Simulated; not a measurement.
# 1T-VS2 bilayer (AA) in a perpendicular field, part 2 of 3

Aim: how the 1T-VS2 bilayer (AA) screens a field along its normal, and what the field does to its bands. A positive field points along +c.

Plane-wave DFT, PBE-D3(BJ), built-in PAW.

So far. Step 2 (Relaxing the slab): The lattice constant a goes from 3.170 to 3.136 Å.

### 3. Single point, field 0

A sawtooth potential applies the field, turning back in the middle of the vacuum. With the dipole correction the typed value is the field outside the slab. The induced dipole is small, so the SCF threshold is tight.

The cell differs from the one that the last finished run ended in (c 49.997 → 26.598 Å).

The input, input.yaml:

```yaml
crystal:
  lattice:
    - [3.1363429945, 0.0, 0.0]
    - [-1.5681714973, 2.7161527082, 0.0]
    - [0.0, 0.0, 26.5984521414]
  atoms:
    - { symbol: S, position: [0.6666666667, 0.3333333333, 0.3383655542] }
    - { symbol: V, position: [0.0, 0.0, 0.3943111883] }
    - { symbol: S, position: [0.3333333333, 0.6666666667, 0.4492247402] }
    - { symbol: S, position: [0.6666666667, 0.3333333333, 0.5507752598] }
    - { symbol: V, position: [0.0, 0.0, 0.6056888117] }
    - { symbol: S, position: [0.3333333333, 0.6666666667, 0.6616344458] }
kpoints:
  mp_grid: { grid: [18, 18, 1] }
  band_path:
    path: [[0, 0, 0], [0.5, 0, 0], [0.33333333, 0.33333333, 0], [0, 0, 0]]
    npoints: 16
hamiltonian:
  xc: pbe
  dispersion: d3bj
scf:
  occupations: { method: fermi_dirac, width: 0.02585 }
  convergence: { dr2_threshold: 1.0e-10 }
efield:
  axis: 3
  dipole_correction: true
  ramp_position: 0.97
  ramp_width: 0.06
  amplitude: 0
output:
  dos: { projected: true, e_range: [-6, 5] }
  bader: true
  write_potential: true
  write_density: true
  volumetric_format: npy
  elf: true
```

Run with:

```
$ dft run input.yaml --threads 4 --pin off --max-ram 6144MiB --backend cpu --events-out ev --progress --plain --runs-dir out
```

Numbers of over 12 decimals in the logs are rounded to 6 here.

Output:

```text
[...]
Crystal: 6 atoms, lattice volume = 226.587 Å³
Basis set: ecut = 420 eV, 4397 PW (Γ)
Bands: 31, of which v1, the nominal top of the filled ones, is band 25 counted from 1 (24 counted from 0)
Symmetry: 6 space group operations
k-points: 37 of 324 (time reversal used)
[...]
SCF iter   1: F=—  HF=-9440.385638 eV  |F-HF|=—  |Δ(HF+E_count)|=         —  Δρ=3.39e-3  dr2=4.74e-2  ethr=1.77e-3  p=0.000 e·Å  D=7.39e-14 V/Å  ΔV_dip=-0.00 eV  dr2_dipole=4.08e-7  V_vac-E_F(+/−)=5.43/5.43 eV  ⟨swp⟩=8.5  Hψ=5688  notcnv=0  defer=1
efield: sawtooth ramp at fractional position 0.9700 (set: `efield.ramp_position`, or a place that a band, a saddle search or an elastic batch's reference lends), width 0.0600; the density the first Hamiltonian is built on has a dipole p = 0.000 e·Å; the dipole correction subtracts the counter field D = 7.39e-14 V/Å, which shifts the + side's vacuum level by -0.00 eV against the − side's; the planar-averaged density in the ramp window peaks in size at 1.9e-5 e/Å³
[...]
SCF iter   2: F=—  HF=-9440.387626 eV  |F-HF|=—  |Δ(HF+E_count)|=   1.99e-3  Δρ=2.14e-3  dr2=1.65e-2  ethr=9.49e-5  p=-0.000 e·Å  D=-1.15e-5 V/Å  ΔV_dip=0.00 eV  dr2_dipole=9.90e-7  V_vac-E_F(+/−)=5.59/5.59 eV  ⟨swp⟩=3.5  Hψ=2717  notcnv=0  defer=33
[...]
SCF iter   9: F=-9440.383611 eV  HF=-9440.383611 eV  |F-HF|=0.00e0  |Δ(HF+E_count)|=  4.58e-10  Δρ=1.42e-7  dr2=4.37e-11  ethr=1.00e-12  p=-0.000 e·Å  D=-5.04e-9 V/Å  ΔV_dip=0.00 eV  dr2_dipole=9.57e-14  V_vac-E_F(+/−)=5.51/5.51 eV  ⟨swp⟩=8.5  Hψ=3626  notcnv=0
SCF 1 converged in 9 iterations: F = -9440.383611 eV  dr2 = 4.37e-11
[...]
NSCF: frozen V_eff on 49 k-points
efield: sawtooth ramp at fractional position 0.9700 (kept from the solve that this one continues, or follows in the run), width 0.0600; the density the first Hamiltonian is built on has a dipole p = -0.000 e·Å; the dipole correction subtracts the counter field D = -5.04e-9 V/Å, which shifts the + side's vacuum level by +0.00 eV against the − side's; the planar-averaged density in the ramp window peaks in size at 1.7e-6 e/Å³
WARN: The output density's exchange-correlation potential varies sharply where the density is thin. Do not read a vacuum level from v_tot or v_xc, or from such a field of the output density. On a cell that repeats whose density bears no net charge and no dipole along the vacuum's axis use v_es (v_loc + v_h of the components); under efield.dipole_correction with no amplitude use v_es + v_field, which holds any externa [...]
SCF converged after 9 iterations
Free energy (F): -9440.383611 eV
[...]
Internal energy: -9440.374727 eV  (E = F + TS)
E sigma→0 (E₀):  -9440.379169 eV
Entropy (-TS):   -0.008884 eV (-1.481 meV/atom)
Fermi energy:    1.177553 eV
Dipole field:    D = 0.000000 V/Å  (p = 0.000000 e·Å, saw-weighted, corrected)
Work function:   Φ+ = 5.5119 eV   Φ− = 5.5119 eV
Levels:          The Fermi level and band energies are counted from a zero that moves with the ramp; work functions are not
[...]
--- Band table (eV; the first three rows and the last of 37) ---
  k-point 0: bands = [... 21 lower, 1.0599, 1.0684, 1.0684, 1.1292, 1.6307, 1.6307, 1.7445, 1.7445, ... 2 higher]
  k-point 1: bands = [... 21 lower, 0.7884, 0.8504, 0.8891, 1.1067, 1.4538, 1.8127, 1.8304, 1.9025, ... 2 higher]
  k-point 2: bands = [... 21 lower, 0.1551, 0.5061, 0.5710, 1.0662, 1.3390, 1.9512, 2.0727, 2.1548, ... 2 higher]
  k-point 36: bands = [... 21 lower, -1.9765, -1.7428, -1.7428, 2.0513, 2.0513, 2.1759, 2.1817, 2.3287, ... 2 higher]
--- Bader charges: 6 sites ---
  site symbol  charge [e]  shift [e]
     0      S     -0.7106     0.0012
     1      V      1.4264     0.0024
     2      S     -0.7158     0.0012
     3      S     -0.7158     0.0012
     4      V      1.4264     0.0024
     5      S     -0.7106     0.0012
  estimated error of the sums over rays = 5.5e-4 e
```

Run time: 13 s. Hardware: 4 threads of Intel Xeon 6975P-C (Granite Rapids), shared host; peak memory 0.69 GiB.

This step gave:

```
energy at zero smearing   : -9440.3792 eV
work function, upper face : 5.512 eV
dipole along the normal   : 4.83e-7 e·Å
```

Running mean over a fixed 2.5 Å (it still follows the layers) of the planar mean; the ramp of the sawtooth is left out. The electron's electrostatic potential energy less the Fermi level by z:

```
z (Å)  electron's electrostatic potential energy less the Fermi level (eV)
    4                                                                 5.51
    5                                                                 5.51
    6                                                                 5.48
    7                                                                 4.86
    8                                                                0.291
    9                                                                -4.83
   10                                                                -8.33
   11                                                                -8.44
   12                                                                -4.88
   13                                                                -1.38
   14                                                                -2.24
   15                                                                -7.01
   16                                                                -8.28
   17                                                                -7.81
   18                                                                -2.68
   19                                                                 2.48
   20                                                                 5.33
   21                                                                 5.50
   22                                                                 5.51
   23                                                                 5.51
```

The density of states has structure finer than the step of the table below, so its rows give means over 0.25 eV, whole bins alone (the curve runs from -6 to 1.99 eV). Peaks (eV: height): -4.950: 13.1, -3.570: 10.9, -2.750: 16.8, -2.110: 9.25, 1.060: 27.5, 1.440: 13.7, 1.550: 14.0.

Density of states against energy, zero at the Fermi level; means over each step:

energy (eV), density of states (states/eV a cell) and a bar:
```
    -5.75        2.5 #####
    -5.50        3.6 ########
    -5.25        5.6 #############
    -5.00        5.3 ############
    -4.75        3.8 #########
    -4.50        3.7 ########
    -4.25        2.8 ######
    -4.00        3.9 #########
    -3.75        5.3 ############
    -3.50        6.9 ################
    -3.25        5.6 #############
    -3.00        7.1 #################
    -2.75        9.2 ######################
    -2.50        4.4 ##########
    -2.25        5.0 ###########
    -2.00        4.9 ###########
    -1.75        3.2 #######
    -1.50        3.7 ########
    -1.25        3.1 #######
    -1.00        1.6 ###
    -0.75        1.5 ###
    -0.50        2.5 #####
    -0.25        3.5 ########
     0.00        4.5 ##########
     0.25        3.0 #######
     0.50        1.7 ###
     0.75        4.1 #########
     1.00       12.5 ##############################
     1.25        5.6 #############
     1.50        9.4 ######################
     1.75        0.3
```

Projected DOS per atom over height of the atomic layer and energy from the Fermi level. Layers: S V S S V S from below.

Ten even steps from '0' (0.00 states/eV) to '9' (3.82 states/eV), each cell a mean:
```
000000
090090
191191
030030
020020
040040
020020
010010
000000
111111
101101
212212
222222
333333
222222
223322
112211
100001
211112
312213
113311
001100
```
Columns: height of the atomic layer (Å) from 9 to 17.6 (not evenly spaced); rows upwards: energy from the Fermi level (eV) from -5.96 to 1.96.

The electronic bands at the labelled points (eV, zero at the Fermi level):

```
  point  band 22  band 23  band 24  band 25  band 26  band 27  band 28  band 29
      Γ    -0.12    -0.11    -0.11    -0.05     0.45     0.45     0.57     0.57
halfway    -1.37    -1.28    -1.18    -0.48    -0.26     1.03     1.14     1.24
      M    -2.11    -1.33    -1.12    -0.96    -0.70     1.05     1.05     1.63
halfway    -2.81    -2.68    -2.37     0.06     0.33     1.10     1.12     1.44
      K    -3.15    -2.92    -2.92     0.87     0.87     1.00     1.00     1.15
halfway    -2.48    -1.73    -1.43     0.01     0.17     0.75     0.95     1.33
      Γ    -0.12    -0.11    -0.11    -0.05     0.45     0.45     0.57     0.57
```

ELF in the ca plane at fractional y = 0.000, with atoms of V within 0.2 Å of it. It is the smooth field of the valence electrons, not physical close to the nuclei.

Ten even steps from '0' (0.00) to '9' (0.79), each cell a mean:
```
00000000000000000001213899512210001221699722
00000000000000000135652355246531013563255325
00000000000000012578996211489973037998411369
00000000000000014799998534799984149999743589
00000000000000014789997423699983148999622489
00000000000000001357874222268752025786222247
00000000000000000012332688424310002332488623
00000000000000000001113899611100000111799831
```
Columns run along c (16.0 Å, from fractional 0.07 to 0.67 of the cell), rows up along a (3.1 Å). Atoms in or near the plane, at fractional coordinates: V at (0.39, 0.00), V at (0.61, 0.00).

Valence density in the ca plane at fractional y = 0.000, with atoms of V within 0.2 Å of it. It is the smooth field of the valence electrons, not physical close to the nuclei.

Values in units of 1e0 e/Å³, 5 rows by 16 columns, each cell a mean:
```
0.0 0.0 0.0 0.0 0.0 0.0 0.0 0.2 3.8 3.6 0.2 0.0 0.1 0.4 6.2 1.0
0.0 0.0 0.0 0.0 0.0 0.0 0.1 0.4 0.4 0.4 0.4 0.1 0.2 0.4 0.4 0.4
0.0 0.0 0.0 0.0 0.0 0.0 0.1 0.5 0.3 0.3 0.5 0.2 0.3 0.5 0.2 0.4
0.0 0.0 0.0 0.0 0.0 0.0 0.1 0.3 0.8 0.8 0.3 0.1 0.2 0.4 1.1 0.4
0.0 0.0 0.0 0.0 0.0 0.0 0.0 0.2 5.6 5.3 0.2 0.0 0.1 0.5 9.2 1.4
```
Columns run along c (16.0 Å, from fractional 0.07 to 0.67 of the cell), rows up along a (3.1 Å). Atoms in or near the plane, at fractional coordinates: V at (0.39, 0.00), V at (0.61, 0.00).

Electrostatic potential energy in the ca plane at fractional y = 0.000, with atoms of V within 0.2 Å of it. With pseudopotentials it is smooth inside the atoms' cores, unlike the true potential.

Ten even steps from '0' (-31 eV) to '9' (7 eV), each cell a mean:
```
99999999999999999999983010168999999986000038
99999999999999999999886201478899999887410268
99999999999999999998777767777789998777766777
99999999999999999987668888876689998667888886
99999999999999999987678888876789998767888887
99999999999999999998887534678899999887643578
99999999999999999999984000278999999986200058
99999999999999999999972021068999999985012037
```
Columns run along c (16.0 Å, from fractional 0.07 to 0.67 of the cell; values clipped at the 3rd and 97th percentile), rows up along a (3.1 Å). Atoms in or near the plane, at fractional coordinates: V at (0.39, 0.00), V at (0.61, 0.00).

The work function of the upper face is 5.51 eV.

### 4. Atoms held, field 0.05 V/Å

Edit input.yaml of step 3 so:

```diff
@@ -28,6 +28,4 @@
   ramp_width: 0.06
-  amplitude: 0
+  amplitude: 0.05
 output:
-  dos: { projected: true, e_range: [-6, 5] }
-  bader: true
   write_potential: true
@@ -35,2 +33 @@
   volumetric_format: npy
-  elf: true
```

Output:

```text
[...]
Crystal: 6 atoms, lattice volume = 226.587 Å³
Basis set: ecut = 420 eV, 4397 PW (Γ)
Bands: 31, of which v1, the nominal top of the filled ones, is band 25 counted from 1 (24 counted from 0)
Symmetry: 6 space group operations
k-points: 37 of 324 (time reversal used)
[...]
k-point 0: bands = [... 21 lower, 1.0599, 1.0683, 1.0683, 1.1292, 1.6306, 1.6306, 1.7445, 1.7445, ... 2 higher]
  k-point 1: bands = [... 21 lower, 0.7883, 0.8503, 0.8890, 1.1066, 1.4537, 1.8126, 1.8303, 1.9025, ... 2 higher]
  k-point 2: bands = [... 21 lower, 0.1550, 0.5060, 0.5709, 1.0662, 1.3389, 1.9511, 2.0726, 2.1548, ... 2 higher]
  k-point 36: bands = [... 21 lower, -1.9755, -1.7469, -1.7389, 2.0510, 2.0515, 2.1759, 2.1816, 2.3285, ... 2 higher]
[key lines of the parts left out:]
SCF converged after 11 iterations
Free energy (F): -9440.384238 eV
Fermi energy:    1.177480 eV
Dipole field:    D = 0.020010 V/Å  (p = 0.025057 e·Å, saw-weighted, corrected)
```

It took 5.7 s on 4 threads; peak memory 0.68 GiB.

The dipole is 0.0251 e·Å.

### 5. Single point, field -0.05 V/Å

Edit input.yaml of step 4 so:

```diff
@@ -28,3 +28,3 @@
   ramp_width: 0.06
-  amplitude: 0.05
+  amplitude: -0.05
 output:
```

Output:

```text
[...]
Crystal: 6 atoms, lattice volume = 226.587 Å³
Basis set: ecut = 420 eV, 4397 PW (Γ)
Bands: 31, of which v1, the nominal top of the filled ones, is band 25 counted from 1 (24 counted from 0)
Symmetry: 6 space group operations
k-points: 37 of 324 (time reversal used)
[...]
k-point 0: bands = [... 21 lower, 1.0599, 1.0683, 1.0683, 1.1292, 1.6306, 1.6306, 1.7445, 1.7445, ... 2 higher]
  k-point 1: bands = [... 21 lower, 0.7883, 0.8503, 0.8890, 1.1066, 1.4537, 1.8126, 1.8303, 1.9025, ... 2 higher]
  k-point 2: bands = [... 21 lower, 0.1550, 0.5060, 0.5709, 1.0662, 1.3389, 1.9511, 2.0726, 2.1548, ... 2 higher]
  k-point 36: bands = [... 21 lower, -1.9755, -1.7469, -1.7389, 2.0510, 2.0515, 2.1759, 2.1816, 2.3285, ... 2 higher]
[key lines of the parts left out:]
SCF converged after 11 iterations
Free energy (F): -9440.384238 eV
Fermi energy:    1.177480 eV
Dipole field:    D = -0.020010 V/Å  (p = -0.025056 e·Å, saw-weighted, corrected)
```

Wall time 5.7 s (4 threads); peak memory 0.68 GiB; 22 s of CPU time.

The dipole is -0.0251 e·Å.

### 6. Atoms held, field 0.1 V/Å

Edit input.yaml of step 5 so:

```diff
@@ -28,3 +28,3 @@
   ramp_width: 0.06
-  amplitude: -0.05
+  amplitude: 0.1
 output:
```

Output:

```text
[...]
Crystal: 6 atoms, lattice volume = 226.587 Å³
Basis set: ecut = 420 eV, 4397 PW (Γ)
Bands: 31, of which v1, the nominal top of the filled ones, is band 25 counted from 1 (24 counted from 0)
Symmetry: 6 space group operations
k-points: 37 of 324 (time reversal used)
[...]
k-point 0: bands = [... 21 lower, 1.0596, 1.0681, 1.0681, 1.1289, 1.6303, 1.6303, 1.7443, 1.7443, ... 2 higher]
  k-point 1: bands = [... 21 lower, 0.7881, 0.8500, 0.8888, 1.1064, 1.4535, 1.8124, 1.8301, 1.9023, ... 2 higher]
  k-point 2: bands = [... 21 lower, 0.1548, 0.5058, 0.5707, 1.0659, 1.3387, 1.9509, 2.0724, 2.1546, ... 2 higher]
  k-point 36: bands = [... 21 lower, -1.9747, -1.7511, -1.7350, 2.0505, 2.0515, 2.1756, 2.1814, 2.3281, ... 2 higher]
[key lines of the parts left out:]
SCF converged after 12 iterations
Free energy (F): -9440.386117 eV
Fermi energy:    1.177249 eV
Dipole field:    D = 0.040026 V/Å  (p = 0.050120 e·Å, saw-weighted, corrected)
```

The job ended after 5.9 s (4 threads; peak memory 0.68 GiB).

The dipole is 0.0501 e·Å.

### 7. Single point, field 0.2 V/Å

Edit input.yaml of step 6 so:

```diff
@@ -28,3 +28,3 @@
   ramp_width: 0.06
-  amplitude: 0.1
+  amplitude: 0.2
 output:
```

Output:

```text
[...]
Crystal: 6 atoms, lattice volume = 226.587 Å³
Basis set: ecut = 420 eV, 4397 PW (Γ)
Bands: 31, of which v1, the nominal top of the filled ones, is band 25 counted from 1 (24 counted from 0)
Symmetry: 6 space group operations
k-points: 37 of 324 (time reversal used)
[...]
k-point 0: bands = [... 21 lower, 1.0587, 1.0671, 1.0671, 1.1280, 1.6291, 1.6291, 1.7436, 1.7436, ... 2 higher]
  k-point 1: bands = [... 21 lower, 0.7872, 0.8490, 0.8879, 1.1054, 1.4525, 1.8112, 1.8290, 1.9015, ... 2 higher]
  k-point 2: bands = [... 21 lower, 0.1540, 0.5047, 0.5699, 1.0650, 1.3378, 1.9498, 2.0713, 2.1538, ... 2 higher]
  k-point 36: bands = [... 21 lower, -1.9737, -1.7599, -1.7276, 2.0490, 2.0510, 2.1747, 2.1804, 2.3269, ... 2 higher]
[key lines of the parts left out:]
SCF converged after 12 iterations
Free energy (F): -9440.393635 eV
Fermi energy:    1.176329 eV
Dipole field:    D = 0.080057 V/Å  (p = 0.100247 e·Å, saw-weighted, corrected)
```

Run time: 6 s. Hardware: 4 threads; peak memory 0.67 GiB; 23 s of CPU time.

The dipole is 0.100 e·Å.

### 8. Atoms held, field 0.3 V/Å

Edit input.yaml of step 7 so:

```diff
@@ -28,4 +28,6 @@
   ramp_width: 0.06
-  amplitude: 0.2
+  amplitude: 0.3
 output:
+  dos: { projected: true, e_range: [-6, 5] }
+  bader: true
   write_potential: true
@@ -33 +35,2 @@
   volumetric_format: npy
+  elf: true
```

Output:

```text
[...]
Crystal: 6 atoms, lattice volume = 226.587 Å³
Basis set: ecut = 420 eV, 4397 PW (Γ)
Bands: 31, of which v1, the nominal top of the filled ones, is band 25 counted from 1 (24 counted from 0)
Symmetry: 6 space group operations
k-points: 37 of 324 (time reversal used)
[...]
k-point 36: bands = [... 21 lower, -1.9734, -1.7691, -1.7207, 2.0468, 2.0499, 2.1731, 2.1788, 2.3251, ... 2 higher]
--- Bader charges: 6 sites ---
  site symbol  charge [e]  shift [e]
     0      S     -0.7236     0.0012
     1      V      1.4254     0.0024
     2      S     -0.7161     0.0012
     3      S     -0.7154     0.0012
     4      V      1.4273     0.0024
     5      S     -0.6977     0.0012
  estimated error of the sums over rays = 5.5e-4 e
[key lines of the parts left out:]
SCF converged after 12 iterations
Free energy (F): -9440.406167 eV
Fermi energy:    1.174786 eV
Dipole field:    D = 0.120099 V/Å  (p = 0.150388 e·Å, saw-weighted, corrected)
```

Wall time 13 s (4 threads); peak memory 0.69 GiB; 51 s of CPU time.

The dipole is 0.150 e·Å.

(Part 2 of 3 ends here.)

[Logs are printed without paths, hosts, clocks, repeated set-up lines and the standing remarks that a program may print on its own settings, such as how far it seeks lower states.]

[Hosts, paths, dates, database ids (printed as entryN), source tags and the programs' standing remarks are cut or masked in the printed files.]

[Maps of the electrostatic potential energy from the program leave out the sawtooth potential of an applied field or a dipole correction, so their vacuum need not be flat; planar profiles and work functions include it.]

[The density of states shown here was stored with 400 of the rows of the run's finer table, so its peaks can read low, often by over a quarter, or be missed, and its means over a window can be off by a tenth or more.]
